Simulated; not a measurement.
Entries from a set of simulations; values are calculated unless marked as measured.

```json
{"subject": "Lattice dynamics of (AlAs)1(MgS)3 [001] superlattice, started as zinc blende", "lattice_ang": [[2.8307, 2.8307, 0.0], [-2.8375, 2.8375, -0.0], [0.0, 0.0, 11.3204]], "atoms": [["Al", 1.0, 0.0, 0.9983], ["As", 0.5, 0.0, 0.1116], ["Mg", 0.5, 0.5, 0.2515], ["Mg", 0.0, 1.0, 0.5015], ["Mg", 0.5, 0.5, 0.75], ["S", 1.0, 0.5, 0.3806], ["S", 0.5, 0.0, 0.6294], ["S", 1.0, 0.5, 0.8771]], "method": "DFT PBEsol, scalar-relativistic, plane waves, PAW", "program": "unnamed code", "settings_of_one_run": "cutoff 420 eV, 8×8×2 k-mesh, fixed occupations", "cost": "4 runs, 3.4 min in all on 8 threads of Intel Xeon 6975P-C (Granite Rapids), shared host (the runs of this entry)", "notes": "The structure was built from a prototype and need not be the compound’s stable phase. The program’s warnings: field response mesh resolution. With the field response the log warns that the k mesh is coarse for the force constants too, so the frequencies may not be converged. The starting cell was built on a prototype and not taken from a measurement, so the phase need not exist. With the macroscopic field of the longitudinal modes the top of the zone-centre spectrum lies at 424 cm⁻¹, against 403 cm⁻¹ without it. Averaged over orientations, the strongest Raman line at 532 nm and 300 K is at 403 cm⁻¹, among the modes without the field; their longitudinal partners can be Raman active too. The tensors are the static, non-resonant ones, while 532 nm light (2.33 eV) lies above the computed gap. These are harmonic frequencies at zero temperature: anharmonic shifts, linewidths and thermal expansion are left out.", "results": {"space_group_after_relaxation_within_0p01_a": "Pmm2", "volume_per_atom": "22.7 Å³", "gap_on_the_k_mesh": "0.653 eV", "highest_optical_mode_at_the_zone_centre_no_lo_to_term": "403 cm⁻¹", "top_of_the_zone_centre_spectrum_with_the_field": "424 cm⁻¹", "lowest_optical_zone_centre_mode": "70.7 cm⁻¹", "mean_high_frequency_dielectric_constant": "5.30", "mean_static_dielectric_constant": "8.43", "largest_born_charge_third_of_the_trace": "2.27 e", "imaginary_modes_at_gamma_the_only_wavevector_solved": "none"}}
```

[Logs are printed without paths, hosts, clocks, repeated set-up lines and the standing remarks that a program may print on its own settings, such as how far it seeks lower states.]

[Hosts, paths, dates, database ids (printed as entryN), source tags and the programs' standing remarks are cut or masked in the printed files.]
